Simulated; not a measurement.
# Simulated STM of Ni(110)-(1x2)-Sb surface alloy, part 3 of 3

Wanted: filled- and empty-state images of Ni(110)-(1x2)-Sb surface alloy.

Plane-wave DFT, LDA, built-in PAW (the session's first sound run).

So far, work function, upper face (eV): step 2 (relaxing the slab) 4.40; step 3 (images and spectra) 4.39.

## (4) Varying the input

Level of this step: plane-wave DFT, LDA, built-in PAW; Tersoff-Hamann images.

A run with a changed input: it repeats the earlier run that gave the images with kpoints.mp_grid.grid from [10, 24, 1] to [2, 6, 1]; its output block differs too.

Input file input.yaml:

```yaml
crystal:
  lattice:
    - [7.04, 0.0, 0.0]
    - [0.0, 2.4890158698, 0.0]
    - [0.0, 0.0, 22.5180317396]
  atoms:
    - { symbol: Ni, position: [0.0, 0.0, 0.3774752651], spin: 0.7 }
    - { symbol: Ni, position: [0.5, 0.0, 0.3774752651], spin: 0.7 }
    - { symbol: Ni, position: [0.25, 0.5, 0.4327424372], spin: 0.7 }
    - { symbol: Ni, position: [0.75, 0.5, 0.4327424372], spin: 0.7 }
    - { symbol: Ni, position: [0.0, 0.0, 0.4814213989], spin: 0.7 }
    - { symbol: Ni, position: [0.5, 0.0, 0.4831081852], spin: 0.7 }
    - { symbol: Ni, position: [0.2465660871, 0.5, 0.5392014991], spin: 0.7 }
    - { symbol: Ni, position: [0.7534339129, 0.5, 0.5392014991], spin: 0.7 }
    - { symbol: Ni, position: [0.0, 0.0, 0.584402481], spin: 0.7 }
    - { symbol: Sb, position: [0.5, 0.0, 0.601242677] }
magnetization:
  spin_polarized: true
kpoints:
  mp_grid: { grid: [2, 6, 1] }
hamiltonian:
  xc: lda
scf:
  occupations: { method: fermi_dirac, width: 0.05 }
  convergence: { dr2_threshold: 1.0e-09 }
  n_extra_bands: 22
efield:
  axis: 3
  dipole_correction: true
  ramp_position: 0.97
  ramp_width: 0.06
output:
  band_densities: [{ e_range: [-1.0, 0] }, { e_range: [0, 1.0] }]
  write_potential: true
  write_density: true
  volumetric_format: npy
```

The run is started by

```sh
$ dft run input.yaml --threads 4 --pin off --max-ram 6144MiB --backend cpu --events-out ev --progress --plain --runs-dir out
```

Numbers of over 12 decimals in the logs are rounded to 6 here.

Log:

```text
[...]
Crystal: 10 atoms, lattice volume = 394.576 Å³
Basis set: ecut = 420 eV, 7721 PW (Γ)
Bands: 111, of which v1, the nominal top of the filled ones, is band 89 counted from 1 (88 counted from 0)
Symmetry: 4 space group operations
k-points: 8 of 12
[...]
Starting moments: Σ|m| = 6.3 μB on 9 of 10 sites
[...]
SCF iter   1: F=—  HF=-58280.790217 eV  |F-HF|=—  |Δ(HF+E_count)|=         —  Δρ=2.62e-2 (↑2.12e-2 ↓2.62e-2)  dr2=1.65e1  dr2_m=1.02e0  M=6.392 μB ∫|m|=6.733 μB  β_m=1.00  ethr=3.10e-3  p=0.000 e·Å  D=7.83e-6 V/Å  ΔV_dip=-0.00 eV  dr2_dipole=5.45e-1  V_vac-E_F(+/−)=7.13/7.13 eV  ⟨swp⟩=10.9  Hψ=10052  notcnv=0  defer=67
[...]
SCF iter  19: F=-58290.352342 eV  HF=-58290.352342 eV  |F-HF|=9.46e-11  |Δ(HF+E_count)|=   1.28e-9  Δρ=2.31e-7 (↑4.76e-8 ↓2.31e-7)  dr2=2.94e-10  dr2_m=3.61e-11  M=4.815 μB ∫|m|=5.335 μB  ethr=1.00e-12  p=0.046 e·Å  D=2.09e-2 V/Å  ΔV_dip=-0.47 eV  dr2_dipole=7.21e-12  V_vac-E_F(+/−)=4.36/4.83 eV  ⟨swp⟩=2.1  Hψ=4233  notcnv=0
SCF 1 converged in 19 iterations: F = -58290.352342 eV  dr2 = 2.94e-10
[...]
SCF converged after 19 iterations
Magnetization: 4.8153 μB (90.9076 up, 86.0924 down)
Absolute magnetization: 5.3390 μB (∫|ρ↑−ρ↓|, with the PAW one-centre terms)
[...]
Per-site moments (μB) at R_I (Å): [(0.745888, 0.965523), (0.768337, 0.981191), (0.655388, 0.988915), (0.655388, 0.988915), (0.564235, 0.956559), (0.494119, 0.981191), (0.256597, 0.975969), (0.256597, 0.975969), (0.594329, 0.956559), (-0.011496, 1.026719)]
Free energy (F): -58290.352342 eV
[...]
Internal energy: -58290.212792 eV  (E = F + TS)
E sigma→0 (E₀):  -58290.282567 eV
Entropy (-TS):   -0.139550 eV (-13.955 meV/atom)
Fermi energy:    2.044065 eV
Dipole field:    D = 0.020875 V/Å  (p = 0.045520 e·Å, saw-weighted, corrected)
Work function:   Φ+ = 4.3646 eV   Φ− = 4.8347 eV
[...]
--- Band table (eV; the first three rows and the last of 16) ---
  k-point 0 ↑: bands = [... 85 lower, 1.3497, 1.3622, 1.4418, 1.4682, 1.5166, 1.5663, 1.5796, 1.7725, ... 18 higher]
  k-point 1 ↑: bands = [... 85 lower, 1.2281, 1.3537, 1.3747, 1.5084, 1.5402, 1.6886, 2.1341, 2.1820, ... 18 higher]
  k-point 2 ↑: bands = [... 85 lower, 1.4467, 1.4801, 1.4899, 1.5849, 1.9345, 1.9793, 2.5914, 3.3552, ... 18 higher]
  k-point 7 ↓: bands = [... 85 lower, 2.2427, 2.2861, 2.4220, 3.2059, 3.4088, 3.4444, 3.6494, 4.5323, ... 18 higher]
--- Band densities, each state counted as filled ---
  window                                       electrons  max residual (eV)  cut levels
  e_range: [-1, 0]                 11.333333 + 13.000000             2.4e-6           0
  e_range: [0, 1]                    1.833333 + 6.416667             3.9e-4           0
```

Elapsed: 38 s, on 4 threads of Arm Neoverse V2, shared host; peak memory 1.5 GiB.

```tsv
quantity	this run	earlier run	difference
work function, upper face (eV)	4.365	4.394	-0.029
work function, lower face (eV)	4.835	4.841	-0.0063
dipole along the normal (e·Å)	0.04552	0.04332	0.0022
total moment (μB)	4.815	4.993	-0.18
decay constant at -1 V (Å⁻¹)	1.217	1.226	-0.0097
corrugation at -1 V, setpoint from 3 Å (Å)	0.4590	0.5062	-0.047
corrugation at -1 V, setpoint from 3 Å, polarised tip (Å)	0.4518	0.5005	-0.049
decay constant at +1 V (Å⁻¹)	1.141	1.125	0.016
corrugation at +1 V, setpoint from 3 Å (Å)	0.6398	0.5725	0.067
```

What moves beyond 0.01 in its unit (for the dipole 0.5 % and 5e-5 e·Å, for corrugations under 0.1 Å a tenth of their size): dipole along the normal (+0.0022 e·Å), total moment (-0.177 μB), corrugation at +1 V, setpoint from 3 Å (+0.0673 Å), corrugation at -1 V, setpoint from 3 Å, polarised tip (-0.0487 Å) and corrugation at -1 V, setpoint from 3 Å (-0.0473 Å), among others.

The change shows in the results, which are not taken further.

## (5) The same run with other settings

Another changed input: it repeats the earlier run that gave the images with basis.xc_grid to 1, kpoints.mp_grid.grid from [10, 24, 1] to [7, 16, 1], scf.eigensolver.kind to davidson and basis.precision to f64; its output block differs too.

Edit input.yaml of step 4 so:

```diff
@@ -19,3 +19,3 @@
 kpoints:
-  mp_grid: { grid: [2, 6, 1] }
+  mp_grid: { grid: [7, 16, 1] }
 hamiltonian:
@@ -26,2 +26,3 @@
   n_extra_bands: 22
+  eigensolver: { kind: davidson }
 efield:
@@ -36 +37,4 @@
   volumetric_format: npy
+basis:
+  xc_grid: 1
+  precision: f64
```

Log:

```text
[...]
Crystal: 10 atoms, lattice volume = 394.576 Å³
Basis set: ecut = 420 eV, 7721 PW (Γ)
Bands: 111, of which v1, the nominal top of the filled ones, is band 89 counted from 1 (88 counted from 0)
Symmetry: 4 space group operations
k-points: 36 of 112
[...]
Starting moments: Σ|m| = 6.3 μB on 9 of 10 sites
[...]
SCF iter  13: F=—  HF=-58290.394323 eV  |F-HF|=—  |Δ(HF+E_count)|=   1.81e-6  Δρ=9.68e-6 (↑9.68e-6 ↓7.95e-6)  dr2=2.18e-7  dr2_m=1.95e-7  M=4.954 μB ∫|m|=5.453 μB  β_m=0.68  ethr=1.73e-10  p=0.043 e·Å  D=1.97e-2 V/Å  ΔV_dip=-0.44 eV  dr2_dipole=2.25e-9  V_vac-E_F(+/−)=4.39/4.84 eV  ⟨swp⟩=3.0  Hψ=33699  notcnv=0  defer=2
eigensolver tolerance schedule: the retry pair's looser diagonalisation over-reported the residual by 0.40 of it (diagonalisation noise at 0.44 of the residual, at the tolerance the schedule requests for it); recorded, not acted on — ethr = c·dr2/N_el stays at c = 1.0e-1
SCF iter  14: F=—  HF=-58290.394324 eV  |F-HF|=—  |Δ(HF+E_count)|=   7.93e-7  Δρ=5.44e-6 (↑2.65e-6 ↓5.44e-6)  dr2=8.43e-8  dr2_m=4.34e-8  M=4.954 μB ∫|m|=5.453 μB  β_m=0.74  ethr=1.23e-10  p=0.043 e·Å  D=1.97e-2 V/Å  ΔV_dip=-0.44 eV  dr2_dipole=8.19e-9  V_vac-E_F(+/−)=4.39/4.84 eV  ⟨swp⟩=3.2  Hψ=17413  notcnv=0  defer=5
[...]
SCF iter  20: F=-58290.394324 eV  HF=-58290.394324 eV  |F-HF|=4.37e-11  |Δ(HF+E_count)|=   2.50e-9  Δρ=1.69e-7 (↑4.26e-8 ↓1.69e-7)  dr2=2.11e-10  dr2_m=2.42e-11  M=4.955 μB ∫|m|=5.453 μB  ethr=4.65e-12 (applied; sched 1.00e-12)  p=0.043 e·Å  D=1.97e-2 V/Å  ΔV_dip=-0.44 eV  dr2_dipole=2.06e-11  V_vac-E_F(+/−)=4.39/4.84 eV  ⟨swp⟩=2.2  Hψ=14611  notcnv=0
SCF 1 converged in 20 iterations: F = -58290.394324 eV  dr2 = 2.11e-10
[...]
SCF converged after 20 iterations
Magnetization: 4.9546 μB (90.9773 up, 86.0227 down)
Absolute magnetization: 5.4575 μB (∫|ρ↑−ρ↓|, with the PAW one-centre terms)
[...]
Per-site moments (μB) at R_I (Å): [(0.760280, 0.965523), (0.733138, 0.981191), (0.654206, 0.988915), (0.654206, 0.988915), (0.592718, 0.956559), (0.477450, 0.981191), (0.303202, 0.975969), (0.303202, 0.975969), (0.639435, 0.956559), (-0.0014652, 1.026719)]
Free energy (F): -58290.394324 eV
[...]
Internal energy: -58290.250846 eV  (E = F + TS)
E sigma→0 (E₀):  -58290.322585 eV
Entropy (-TS):   -0.143478 eV (-14.348 meV/atom)
Fermi energy:    2.028388 eV
Dipole field:    D = 0.019682 V/Å  (p = 0.042919 e·Å, saw-weighted, corrected)
Work function:   Φ+ = 4.3949 eV   Φ− = 4.8381 eV
[...]
--- Band table (eV; the first three rows and the last of 72) ---
  k-point 0 ↑: bands = [... 85 lower, 1.3357, 1.3410, 1.4194, 1.4566, 1.4944, 1.5280, 1.5541, 1.7366, ... 18 higher]
  k-point 1 ↑: bands = [... 85 lower, 1.2959, 1.3309, 1.3870, 1.4422, 1.4917, 1.5764, 1.6725, 1.7528, ... 18 higher]
  k-point 2 ↑: bands = [... 85 lower, 1.2179, 1.3277, 1.3383, 1.4764, 1.4877, 1.5829, 1.9185, 1.9619, ... 18 higher]
  k-point 35 ↓: bands = [... 85 lower, 2.2148, 2.2601, 2.4044, 3.1675, 3.4120, 3.4157, 3.6309, 4.4570, ... 18 higher]
--- Band densities, each state counted as filled ---
  window                                       electrons  max residual (eV)  cut levels
  e_range: [-1, 0]                 11.187500 + 13.160714             7.6e-6           0
  e_range: [0, 1]                    2.089286 + 6.348214             4.1e-4           0
```

It took 5.9 min on 4 threads; peak memory 3 GiB; 23 min of CPU time.

```tsv
quantity	this run	earlier run	difference
work function, upper face (eV)	4.395	4.394	0.0012
work function, lower face (eV)	4.838	4.841	-0.0030
dipole along the normal (e·Å)	0.04292	0.04332	-4.0e-4
total moment (μB)	4.955	4.993	-0.038
decay constant at -1 V (Å⁻¹)	1.230	1.226	0.0041
corrugation at -1 V, setpoint from 3 Å (Å)	0.4874	0.5062	-0.019
corrugation at -1 V, setpoint from 3 Å, polarised tip (Å)	0.4736	0.5005	-0.027
decay constant at +1 V (Å⁻¹)	1.119	1.125	-0.0065
corrugation at +1 V, setpoint from 3 Å (Å)	0.6159	0.5725	0.043
```

What moves beyond 0.01 in its unit (for the dipole 0.5 % and 5e-5 e·Å, for corrugations under 0.1 Å a tenth of their size): corrugation at +1 V, setpoint from 3 Å (+0.0434 Å), corrugation at -1 V, setpoint from 3 Å, polarised tip (-0.0269 Å), total moment (-0.0382 μB), corrugation at -1 V, setpoint from 3 Å (-0.0189 Å) and dipole along the normal (-0.0004 e·Å).

The change shows in the results, which are not taken further.

## (6) Results

* work function: 4.39 eV
* filled states, sample bias -0.3 V, setpoint the mean density at 3 Å: corrugation 0.55 Å, highest over Sb
* filled states, sample bias -0.3 V, setpoint the mean density at 4.5 Å: corrugation 0.33 Å, highest over Sb
* filled states, sample bias -1 V, setpoint the mean density at 3 Å: corrugation 0.51 Å, highest over Sb
* filled states, sample bias -1 V, setpoint the mean density at 4.5 Å: corrugation 0.26 Å, highest over Sb
* filled states, sample bias -2 V, setpoint the mean density at 3 Å: corrugation 0.58 Å, highest over Sb
* filled states, sample bias -2 V, setpoint the mean density at 4.5 Å: corrugation 0.31 Å, highest over Sb
* empty states, sample bias +0.3 V, setpoint the mean density at 3 Å: corrugation 0.48 Å, highest over Sb
* empty states, sample bias +0.3 V, setpoint the mean density at 4.5 Å: corrugation 0.24 Å, highest over Sb
* empty states, sample bias +1 V, setpoint the mean density at 3 Å: corrugation 0.57 Å, highest over Sb
* empty states, sample bias +1 V, setpoint the mean density at 4.5 Å: corrugation 0.36 Å, highest over Sb
* empty states, sample bias +2 V, setpoint the mean density at 3 Å: corrugation 0.29 Å, highest over Sb
* empty states, sample bias +2 V, setpoint the mean density at 4.5 Å: corrugation 0.15 Å, highest 1.0 Å off the nearest upper atom (Ni)

**Reading.** The bright spots lie over Sb in the filled states and over Sb or, by bias and height, over a point to the side of Ni in the empty states, with corrugations from 0.15 to 0.58 Å. Between 3 and 5 Å the density falls as exp(−2κz) with κ from 0.94 to 1.27 Å⁻¹, so the current drops by a factor of 6.6 to 13 per ångström. A spin-polarised tip changes the corrugation; over all biases run the largest change is from 0.24 to 0.33 Å. The Tersoff-Hamann model takes an s-wave tip and leaves out forces between tip and sample. The in-plane cell was held at the value typed in, not relaxed. The magnetic order is the one reached from the typed start; other orders were not compared. Spin-orbit coupling is left out, which matters for the bands of elements this heavy.

[Logs are printed without paths, hosts, clocks, repeated set-up lines and the standing remarks that a program may print on its own settings, such as how far it seeks lower states.]

[Hosts, paths, dates, database ids (printed as entryN), source tags and the programs' standing remarks are cut or masked in the printed files.]
